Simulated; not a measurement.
## Thickness series of a ZrN/AlN/Mg junction

Wanted: T(E), the conductance and its decay constant for ZrN/AlN/Mg. The lower electrode is ZrN rock salt(111), the upper one Mg hcp(0001); the barrier is AlN wurtzite(0001) (whole bilayers). In the first transport cell, after relaxation, the nearest pair of electrode and barrier is N–Al at 2.61 Å, at a slant, at the lower face and Mg–N at 2.04 Å, along the normal, at the upper one. All share a net of side 3.191 Å, which strains the lower electrode by -1.9 %, the upper one by +0.0 % and the barrier by +1.9 %, against typed lattice constants near PBE's. The first steps treat the bulk electrodes alone.

Calculated with an electronic-structure code; PBE DFT, plane waves, PAW files, in the first sound run; inputs show where later runs differ.

### Step 1. Set-up

Symmetry: R-3m, No. 166, trigonal system. Conventional cell: a = 3.191 Å, b = 3.191 Å, c = 8.073 Å, α = 90.00°, β = 90.00°, γ = 120.00°. Zr has 6 N at 2.28 Å nearest. N has 6 Zr at 2.28 Å nearest. Farther neighbours and most contacts between anions are not listed.

### Step 2. The strained electrode, 6 atoms, electrode ZrN rock salt(111)

The electrode is held to the junction's net and relaxed along the normal; its spacing is used for the ideal lead layers.

Contents of input.yaml:

```yaml
crystal:
  lattice:
    - [3.191, 0.0, 0.0]
    - [-1.5955, 2.7634870635, 0.0]
    - [0.0, 0.0, 8.0732120767]
  atoms:
    - { symbol: Zr, position: [0.0, 0.0, 0.0] }
    - { symbol: "N", position: [0.3333333333, 0.6666666667, 0.1666666667] }
    - { symbol: Zr, position: [0.6666666667, 0.3333333333, 0.3333333333] }
    - { symbol: "N", position: [0.0, 0.0, 0.5] }
    - { symbol: Zr, position: [0.3333333333, 0.6666666667, 0.6666666667] }
    - { symbol: "N", position: [0.6666666667, 0.3333333333, 0.8333333333] }
kpoints:
  mp_grid: { grid: [12, 12, 4] }
scf:
  occupations: { method: fermi_dirac, width: 0.1 }
  max_iter: 150
hamiltonian:
  xc: pbe
relax:
  f_tol: 0.01
  max_steps: 40
  cell: { fix: [a, b, angles] }
```

Run with:

```
$ dft run input.yaml --threads 4 --pin off --max-ram 12288MiB --backend cpu --events-out ev --progress --plain --runs-dir out
```

Numbers of over 12 decimals in the logs are rounded to 6 here.

What it wrote:

```text
Engine: dft, aarch64-unknown-linux-gnu
Pseudopotentials: kind: paw
Pseudopotential: Zr, paw, valence charge 12, recommended cutoff 420 eV (normal), Zr.paw
Pseudopotential: N, paw, valence charge 5, recommended cutoff 420 eV (normal), N.paw
Functional definition: PBE
  parameter kappa = 0.804
  parameter beta = 0.066725
  exchange = pbe_x(kappa = kappa, mu = beta*pi^2/3)
  correlation = pbe_c(beta = beta)
Crystal: 6 atoms, lattice volume = 71.192 Å³
Basis set: ecut = 420 eV, 1419 PW (Γ), exchange–correlation on 48×48×108 points (8 copies of the dense FFT grid, shifted against one another)
Bands: 32, of which v1, the nominal top of the filled ones, is band 26 counted from 1 (25 counted from 0)
Symmetry: 36 space group operations
Space group: R-3m (ITA 166), of the structure as read, at distance tolerance 4.1e-5 Å
k-points: 69 of 576
Non-local potential: Zr, projectors of the file, l = 0: 3, l = 1: 2, l = 2: 2, l = 3: 2
Non-local potential: N, projectors of the file, l = 0: 2, l = 1: 2, l = 2: 1
PAW form: soft (Blöchl's): semilocal exchange-correlation on the pseudo side does not see the compensation charge
PAW one-centre angular grid: Zr, 590 points (default); XC on 64 Gauss nodes
PAW one-centre angular grid: N, 110 points (default); XC on 64 Gauss nodes
Initial density: superposition of atomic densities (neutral atoms: chi_scale 0, normalization atom), corrected by the library's trained network
Initial wavefunctions: pseudopotential atomic-orbital guess
Functional: x = pbe(κ = 0.804, μ = 0.219515), c = pbe(β = 0.066725)
SCF iter   1: F=—  HF=-13713.902939 eV  |F-HF|=—  |Δ(HF+E_count)|=         —  Δρ=1.40e-3  dr2=1.35e-3  ethr=1.77e-3  ⟨swp⟩=4.7  Hψ=8505  notcnv=0
preconditioner: auto → Kerker (q_TF=auto, 2.581 Å⁻¹)  [metal: Δε(μ)=0.018 eV  Ē_g=17.470 eV  σ=0.100 eV  W_gap=0.04  n_scr=24 (ndim 8)  ℏωp=29.5 eV  f_vac=0.000  D(μ)=1.88/eV (n_scr^D=4)]
SCF iter   2: F=—  HF=-13713.901146 eV  |F-HF|=—  |Δ(HF+E_count)|=   1.79e-3  Δρ=5.26e-4  dr2=1.03e-4  ethr=2.64e-6  ⟨swp⟩=2.0  Hψ=4519  notcnv=0
SCF iter   3: F=—  HF=-13713.901221 eV  |F-HF|=—  |Δ(HF+E_count)|=   7.52e-5  Δρ=2.48e-4  dr2=2.59e-5  ethr=2.02e-7  ⟨swp⟩=2.2  Hψ=3013  notcnv=0
SCF iter   4: F=—  HF=-13713.901212 eV  |F-HF|=—  |Δ(HF+E_count)|=   8.56e-6  Δρ=3.80e-5  dr2=7.23e-7  ethr=5.08e-8  ⟨swp⟩=3.0  Hψ=4204  notcnv=0
SCF iter   5: F=—  HF=-13713.901213 eV  |F-HF|=—  |Δ(HF+E_count)|=   1.28e-7  Δρ=1.20e-5  dr2=1.03e-7  ethr=1.42e-9  ⟨swp⟩=2.0  Hψ=3072  notcnv=0
SCF iter   6: F=-13713.901213 eV  HF=-13713.901213 eV  |F-HF|=3.95e-10  |Δ(HF+E_count)|=   1.55e-8  Δρ=2.85e-6  dr2=3.65e-9  ethr=1.96e-10  ⟨swp⟩=3.9  Hψ=6349  notcnv=0
SCF 1 converged in 6 iterations: F = -13713.901213 eV  dr2 = 3.65e-9
  greatest PAW one-centre occupation: 0.996 electrons in one spin orbital (limit 2), on the Zr atom at site 4 (counted from 0), in its partial waves of l = 0
relax step   1: F+E_penalty+E_count = -13713.90121261 eV  Δ(F+E_penalty+E_count) = +0.000e0 eV  max|allowed force component| = 9.656e-27 eV/Å  Δτ_max = 0.0000 Å  P = +5.705 GPa  Ω = 71.192 Å³  fix = [a, b, alpha, beta, gamma]  reactions: a +8.465, b +8.465 GPa  (6 SCF iters, dr2 threshold 1.00e-7 eV, accepted)
Crystal: 6 atoms, lattice volume = 71.249 Å³
Initial density: handed on by an earlier stage of this run
Initial wavefunctions: those handed on with the density
iter 1 solved again at ethr=3.42e-8 eV; its pass at ethr=3.10e-3 eV (dr2=1.75e-5 eV) is discarded
SCF iter   1: F=—  HF=-13713.901107 eV  |F-HF|=—  |Δ(HF+E_count)|=         —  Δρ=1.41e-4  dr2=1.52e-5  ethr=3.42e-8  ⟨swp⟩=2.1  Hψ=10558  notcnv=0
preconditioner: auto → Kerker (q_TF=auto, 2.580 Å⁻¹)  [metal: Δε(μ)=0.013 eV  Ē_g=17.462 eV  σ=0.100 eV  W_gap=0.03  n_scr=24 (ndim 8)  ℏωp=29.5 eV  f_vac=0.000  D(μ)=1.89/eV (n_scr^D=4)]
SCF iter   2: F=—  HF=-13713.901085 eV  |F-HF|=—  |Δ(HF+E_count)|=   2.18e-5  Δρ=3.67e-5  dr2=8.53e-7  ethr=2.99e-8  ⟨swp⟩=2.0  Hψ=3097  notcnv=0
SCF iter   3: F=—  HF=-13713.901085 eV  |F-HF|=—  |Δ(HF+E_count)|=   1.56e-7  Δρ=2.13e-5  dr2=3.20e-7  ethr=1.68e-10  ⟨swp⟩=4.0  Hψ=6768  notcnv=0
SCF iter   4: F=-13713.901085 eV  HF=-13713.901085 eV  |F-HF|=1.29e-10  |Δ(HF+E_count)|=   9.21e-8  Δρ=2.98e-6  dr2=4.72e-9  ethr=1.68e-10  ⟨swp⟩=2.6  Hψ=8459  notcnv=0
SCF 2 converged in 4 iterations: F = -13713.901085 eV  dr2 = 4.72e-9
relax step   2: F+E_penalty+E_count = -13713.90108505 eV  Δ(F+E_penalty+E_count) = +1.276e-4 eV  max|allowed force component| = 2.090e-26 eV/Å  Δτ_max = 0.0000 Å  P = +5.484 GPa  Ω = 71.249 Å³  energy of the carried Pulay correction = -1.300e-4 eV  fix = [a, b, alpha, beta, gamma]  reactions: a +8.311, b +8.311 GPa  (4 SCF iters, dr2 threshold 8.58e-8 eV, accepted)
Crystal: 6 atoms, lattice volume = 71.222 Å³
iter 1 solved again at ethr=7.59e-9 eV; its pass at ethr=3.10e-3 eV (dr2=3.87e-6 eV) is discarded
SCF iter   1: F=—  HF=-13713.901181 eV  |F-HF|=—  |Δ(HF+E_count)|=         —  Δρ=6.73e-5  dr2=3.37e-6  ethr=7.59e-9  ⟨swp⟩=2.1  Hψ=10576  notcnv=0
preconditioner: auto → Kerker (q_TF=auto, 2.581 Å⁻¹)  [metal: Δε(μ)=0.016 eV  Ē_g=17.465 eV  σ=0.100 eV  W_gap=0.04  n_scr=24 (ndim 8)  ℏωp=29.5 eV  f_vac=0.000  D(μ)=1.89/eV (n_scr^D=4)]
SCF iter   2: F=—  HF=-13713.901162 eV  |F-HF|=—  |Δ(HF+E_count)|=   1.86e-5  Δρ=1.73e-5  dr2=1.73e-7  ethr=6.62e-9  ⟨swp⟩=2.0  Hψ=3100  notcnv=0
SCF iter   3: F=-13713.901162 eV  HF=-13713.901162 eV  |F-HF|=2.78e-8  |Δ(HF+E_count)|=   3.06e-8  Δρ=9.87e-6  dr2=6.30e-8  ethr=1.43e-10  ⟨swp⟩=3.9  Hψ=6233  notcnv=0
SCF 3 converged in 3 iterations: F = -13713.901162 eV  dr2 = 6.30e-8
relax step   3: F+E_penalty+E_count = -13713.90116208 eV  Δ(F+E_penalty+E_count) = -7.703e-5 eV  max|allowed force component| = 9.698e-27 eV/Å  Δτ_max = 0.0000 Å  P = +5.590 GPa  Ω = 71.222 Å³  energy of the carried Pulay correction = -6.765e-5 eV  fix = [a, b, alpha, beta, gamma]  reactions: a +8.385, b +8.385 GPa  (3 SCF iters, dr2 threshold 7.31e-8 eV, accepted)
Initial wavefunctions: pseudopotential atomic-orbital guess (no wavefunctions were taken with the density)
iter 1 solved again at ethr=3.17e-8 eV; its pass at ethr=3.10e-3 eV (dr2=1.62e-5 eV) is discarded
SCF iter   1: F=—  HF=-13713.901250 eV  |F-HF|=—  |Δ(HF+E_count)|=         —  Δρ=1.20e-5  dr2=6.62e-8  ethr=3.17e-8  ⟨swp⟩=3.1  Hψ=15110  notcnv=0
preconditioner: auto → Kerker (q_TF=auto, 2.581 Å⁻¹)  [metal: Δε(μ)=0.016 eV  Ē_g=17.464 eV  σ=0.100 eV  W_gap=0.04  n_scr=24 (ndim 8)  ℏωp=29.5 eV  f_vac=0.000  D(μ)=1.89/eV (n_scr^D=4)]
SCF iter   2: F=—  HF=-13713.901233 eV  |F-HF|=—  |Δ(HF+E_count)|=   1.70e-5  Δρ=7.16e-6  dr2=2.70e-8  ethr=1.30e-10  ⟨swp⟩=2.0  Hψ=3384  notcnv=0
SCF iter   3: F=—  HF=-13713.901233 eV  |F-HF|=—  |Δ(HF+E_count)|=   1.69e-8  Δρ=1.48e-6  dr2=1.30e-9  ethr=5.29e-11  ⟨swp⟩=2.9  Hψ=3904  notcnv=0
SCF iter   4: F=—  HF=-13713.901233 eV  |F-HF|=—  |Δ(HF+E_count)|=  2.00e-11  Δρ=6.78e-7  dr2=1.48e-10  ethr=2.56e-12  ⟨swp⟩=2.0  Hψ=3098  notcnv=0
SCF iter   5: F=-13713.901233 eV  HF=-13713.901233 eV  |F-HF|=3.64e-12  |Δ(HF+E_count)|=  2.49e-10  Δρ=1.90e-7  dr2=1.59e-11  ethr=1.00e-12  ⟨swp⟩=4.0  Hψ=7597  notcnv=0
SCF 4 converged in 5 iterations: F = -13713.901233 eV  dr2 = 1.59e-11
relax step   4: F+E_penalty+E_count = -13713.90123287 eV  Δ(F+E_penalty+E_count) = -7.079e-5 eV  max|allowed force component| = 8.851e-28 eV/Å  Δτ_max = 0.0000 Å  P = +5.591 GPa  Ω = 71.222 Å³  fix = [a, b, alpha, beta, gamma]  reactions: a +8.386, b +8.386 GPa  stress off target by 2.18e-3 GPa on what of the cell is left free  SCF on the basis re-selected at this cell (its energy is not comparable with the rows above)  (5 SCF iters)
basis re-selected at this cell: Δ(F+E_penalty+E_count) = -7.079e-5 eV, ΔP = +0.001 GPa vs the last step (what re-selecting the basis moved, of the pressure what is left beyond the Pulay correction that the steps carried, after the strain that the cell walked since its last selection, with what the two solves' SCF thresholds leave and, on support functions, any second-order correction that the steps lacked; it is no m [...]
SCF converged after 5 iterations
Free energy (F): -13713.901233 eV
Harris-Foulkes:  -13713.901233 eV  (|F-HF|=3.64e-12)
Internal energy: -13713.839129 eV  (E = F + TS)
E sigma→0 (E₀):  -13713.870181 eV
Entropy (-TS):   -0.062104 eV (-10.351 meV/atom)
Fermi energy:    17.934006 eV
--- Per-component energies (eV) ---
  E_band       = -63.779062
  E_kinetic    = 1406.126881
  E_local      = -1842.574758  (includes V_loc(G=0)·N_el)
  E_nonlocal   = 369.661077
  E_hartree    = 555.934000
  E_xc         = -673.874070
  E_vxc        = -813.683743  (∫ρ·V_xc dr)
  E_paw        = -9241.543292  (= ΣΔE_a)
  E_vpaw       = -295.176854  (= ΣTr[D̂ρ^β])
  E_aug_tail   = 0.000346  (compensation charges beyond the density's cutoff)
  E_ewald      = -4287.569313
  E_smearing   = -0.062104  (= −TS)
  E_closure    = 0.000000  (closes the sum)
  Σ components = -13713.901233   (vs F -13713.901233, Δ=0.00e0)
--- Forces (eV/Å), atoms counted from 1 ---
  atom   1  Zr     0.00000000     0.00000000     0.00000000
  atom   2  N     -0.00000000    -0.00000000     0.00000000
  atom   3  Zr     0.00000000     0.00000000    -0.00000000
  atom   4  N      0.00000000     0.00000000     0.00000000
  atom   5  Zr     0.00000000     0.00000000     0.00000000
  atom   6  N     -0.00000000     0.00000000    -0.00000000
  max |Σ_I F_I| component: 1.00e-27 eV/Å
--- Stress (GPa, compression-positive) ---
        8.385708       0.000000       0.000000
       -0.000000       8.385708       0.000000
       -0.000000       0.000000       0.002177
  P = ⅓ Tr σ = 5.5912 GPa (55.912 kbar)
--- Relaxed structure (3 steps of the walk, 3 accepted, 1 SCFs on fresh bases) ---
  F+E_penalty+E_count = -13713.90123287 eV   max|allowed force component| = 8.851e-28 eV/Å   (the final SCF, on the basis selected at the relaxed cell)
  cell:  # Å, volume = 71.2216 Å³
    - [3.191000, 0, 0]
    - [-1.595500, 2.763487, 0]
    - [0, 0, 8.076577]
  atoms:
    - { symbol: Zr, position: [0, 0, 0] }
    - { symbol: N, position: [0.333333, 0.666667, 0.166667] }
    - { symbol: Zr, position: [0.666667, 0.333333, 0.333333] }
    - { symbol: N, position: [0, 0, 0.500000] }
    - { symbol: Zr, position: [0.333333, 0.666667, 0.666667] }
    - { symbol: N, position: [0.666667, 0.333333, 0.833333] }
```

It took 8 s on 4 threads of Arm Neoverse V1, shared host; peak memory 0.46 GiB.

This run has no spin polarisation although its electron count is odd.

Little changed from the start: no atom moved by 0.005 Å and no cell edge by 0.1 %.

Numbers from this step:

- free energy: -13713.9012 eV
- Fermi energy: 17.93 eV
- pressure: 5.591 GPa

### Step 3. The strained electrode, 2 atoms, electrode Mg hcp(0001)

System of this step: Mg. Symmetry: P6_3/mmc, No. 194, hexagonal system. Conventional cell: a = 3.191 Å, b = 3.191 Å, c = 5.189 Å, α = 90.00°, β = 90.00°, γ = 120.00°. Nearest to Mg lie 12 Mg at 3.18 to 3.19 Å.

The electrode is held to the junction's net and relaxed along the normal; its spacing is used for the ideal lead layers.

input.yaml, the sections that differ from step 2:

```yaml
crystal:
  lattice:
    - [3.191, 0.0, 0.0]
    - [-1.5955, 2.7634870635, 0.0]
    - [0.0, 0.0, 5.1888611285]
  atoms:
    - { symbol: Mg, position: [0.0, 0.0, 0.0] }
    - { symbol: Mg, position: [0.3333333333, 0.6666666667, 0.5] }
kpoints:
  mp_grid: { grid: [12, 12, 6] }
# scf, hamiltonian, relax: as in step 2
```

What it wrote:

```text
[...]
Crystal: 2 atoms, lattice volume = 45.757 Å³
Basis set: ecut = 420 eV, 917 PW (Γ), exchange–correlation on 48×48×72 points (8 copies of the dense FFT grid, shifted against one another)
Bands: 14, of which v1, the nominal top of the filled ones, is band 10 counted from 1 (9 counted from 0)
Symmetry: 24 space group operations
[...]
k-points: 76 of 864
[...]
SCF iter   1: F=—  HF=-3847.622354 eV  |F-HF|=—  |Δ(HF+E_count)|=         —  Δρ=8.56e-4  dr2=3.89e-4  ethr=1.77e-3  ⟨swp⟩=5.0  Hψ=5345  notcnv=0
[...]
SCF iter   6: F=-3847.622001 eV  HF=-3847.622001 eV  |F-HF|=4.11e-9  |Δ(HF+E_count)|=   4.13e-9  Δρ=3.90e-6  dr2=2.81e-9  ethr=4.92e-11  ⟨swp⟩=1.9  Hψ=3333  notcnv=0
SCF 1 converged in 6 iterations: F = -3847.622001 eV  dr2 = 2.81e-9
[...]
relax step   1: F+E_penalty+E_count = -3847.62200100 eV  Δ(F+E_penalty+E_count) = +0.000e0 eV  max|allowed force component| = 7.401e-17 eV/Å  Δτ_max = 0.0000 Å  P = +0.142 GPa  Ω = 45.757 Å³  fix = [a, b, alpha, beta, gamma]  reactions: a +0.366, b +0.366 GPa  (6 SCF iters, dr2 threshold 1.00e-7 eV, accepted)
Crystal: 2 atoms, lattice volume = 45.625 Å³
[...]
SCF iter   3: F=-3847.622162 eV  HF=-3847.622162 eV  |F-HF|=1.14e-11  |Δ(HF+E_count)|=   2.15e-7  Δρ=1.04e-6  dr2=4.95e-10  ethr=1.00e-9  ⟨swp⟩=4.0  Hψ=3079  notcnv=0
SCF 2 converged in 3 iterations: F = -3847.622162 eV  dr2 = 4.95e-10
relax step   2: F+E_penalty+E_count = -3847.62216153 eV  Δ(F+E_penalty+E_count) = -1.605e-4 eV  max|allowed force component| = 0.000e0 eV/Å  Δτ_max = 0.0000 Å  P = +0.247 GPa  Ω = 45.625 Å³  energy of the carried Pulay correction = +2.627e-6 eV  fix = [a, b, alpha, beta, gamma]  reactions: a +0.409, b +0.409 GPa  (3 SCF iters, dr2 threshold 2.00e-7 eV, accepted)
Crystal: 2 atoms, lattice volume = 45.581 Å³
[...]
SCF iter   3: F=-3847.622173 eV  HF=-3847.622173 eV  |F-HF|=5.91e-12  |Δ(HF+E_count)|=   2.55e-8  Δρ=6.35e-7  dr2=1.61e-10  ethr=7.39e-11  ⟨swp⟩=4.0  Hψ=3092  notcnv=0
SCF 3 converged in 3 iterations: F = -3847.622173 eV  dr2 = 1.61e-10
relax step   3: F+E_penalty+E_count = -3847.62217294 eV  Δ(F+E_penalty+E_count) = -1.141e-5 eV  max|allowed force component| = 9.252e-18 eV/Å  Δτ_max = 0.0000 Å  P = +0.283 GPa  Ω = 45.581 Å³  energy of the carried Pulay correction = +3.506e-6 eV  fix = [a, b, alpha, beta, gamma]  reactions: a +0.424, b +0.424 GPa  (3 SCF iters, dr2 threshold 1.48e-8 eV, accepted)
[...]
SCF iter   3: F=-3847.622170 eV  HF=-3847.622170 eV  |F-HF|=3.05e-11  |Δ(HF+E_count)|=  4.77e-11  Δρ=4.16e-7  dr2=1.31e-11  ethr=1.00e-12  ⟨swp⟩=5.0  Hψ=3871  notcnv=0
SCF 4 converged in 3 iterations: F = -3847.622170 eV  dr2 = 1.31e-11
relax step   4: F+E_penalty+E_count = -3847.62216967 eV  Δ(F+E_penalty+E_count) = +3.267e-6 eV  max|allowed force component| = 0.000e0 eV/Å  Δτ_max = 0.0000 Å  P = +0.283 GPa  Ω = 45.581 Å³  fix = [a, b, alpha, beta, gamma]  reactions: a +0.424, b +0.424 GPa  stress off target by 2.83e-4 GPa on what of the cell is left free  SCF on the basis re-selected at this cell (its energy is not comparable with the rows above)  (3 SCF iters)
basis re-selected at this cell: Δ(F+E_penalty+E_count) = +3.267e-6 eV, ΔP = +0.000 GPa vs the last step (what re-selecting the basis moved, of the pressure what is left beyond the Pulay correction that the steps carried, after the strain that the cell walked since its last selection, with what the two solves' SCF thresholds leave and, on support functions, any second-order correction that the steps lacked; it is no measure of the basis error at this ecutwfc). This SCF's stress stands 2.83e-4 GPa from its target on what of the cell is left free (relax.cell.stress_tol is 5.00e-2 GPa) and its largest allowed force component is 0.00e0 eV/Å (relax.f_tol is 1.00e-2 eV/Å): [rest of the remark cut]
SCF converged after 3 iterations
Free energy (F): -3847.622170 eV
[...]
Internal energy: -3847.595590 eV  (E = F + TS)
E sigma→0 (E₀):  -3847.608880 eV
Entropy (-TS):   -0.026579 eV (-13.290 meV/atom)
Fermi energy:    5.683865 eV
[...]
--- Stress (GPa, compression-positive) ---
        0.424217       0.000000       0.000000
        0.000000       0.424217       0.000000
        0.000000       0.000000       0.000283
  P = ⅓ Tr σ = 0.2829 GPa (2.829 kbar)
--- Relaxed structure (3 steps of the walk, 3 accepted, 1 SCFs on fresh bases) ---
[...]
cell:  # Å, volume = 45.5811 Å³
    - [3.191000, 0, 0.0]
    - [-1.595500, 2.763487, 0.0]
    - [0.0, 0.0, 5.168928]
  atoms:
    - { symbol: Mg, position: [9.251858539620035e-18, -5.08852219630634e-17, 0.0] }
    - { symbol: Mg, position: [0.333333, 0.666667, 0.500000] }
```

It took 1.9 s on 4 threads; peak memory 0.32 GiB; 6.7 s of CPU time.

Step by step:

```
step  energy less that of the first step (eV)  largest force component (eV/Å)  pressure (GPa)  volume (Å³)
   1                                   0.0000                          0.0000            0.14        45.76
   2                                  -0.0002                          0.0000            0.25        45.63
   3                                  -0.0002                          0.0000            0.28        45.58
  4*                                  -0.0002                          0.0000            0.28        45.58
```

Relaxation steps marked * repeat the geometry before them on a plane-wave basis chosen anew for their cell, so energy and pressure can jump there.

The run keeps the 24 symmetry operations that it works with, so distortions that break them were not tested.

```
conventional cell, symmetrised  before  after  change
                         a (Å)   3.191  3.191  +0.0 %
                         b (Å)   3.191  3.191  +0.0 %
                         c (Å)   5.189  5.169  -0.4 %
              volume (Å³/atom)   22.88  22.79  -0.4 %
```

The relaxed structure:

```cif
data_structure
_symmetry_space_group_name_H-M 'P 1'
_symmetry_Int_Tables_number 1
_cell_length_a 3.1910
_cell_length_b 3.1910
_cell_length_c 5.1689
_cell_angle_alpha 90.000
_cell_angle_beta 90.000
_cell_angle_gamma 120.000
_cell_volume 45.58
loop_
_atom_site_label
_atom_site_type_symbol
_atom_site_fract_x
_atom_site_fract_y
_atom_site_fract_z
_atom_site_occupancy
Mg1 Mg 0.00000 0.00000 0.00000 1
Mg2 Mg 0.33333 0.66667 0.50000 1
```

Numbers from this step:

| Item | Value |
| --- | --- |
| free energy | -3847.6222 eV |
| Fermi energy | 5.684 eV |
| pressure | 0.2829 GPa |

The cell shrank by 0.4 % in volume.

(Continued in part 2 of 7.)

[Logs are printed without paths, hosts, clocks, repeated set-up lines and the standing remarks that a program may print on its own settings, such as how far it seeks lower states.]

[Hosts, paths, dates, database ids (printed as entryN), source tags and the programs' standing remarks are cut or masked in the printed files.]
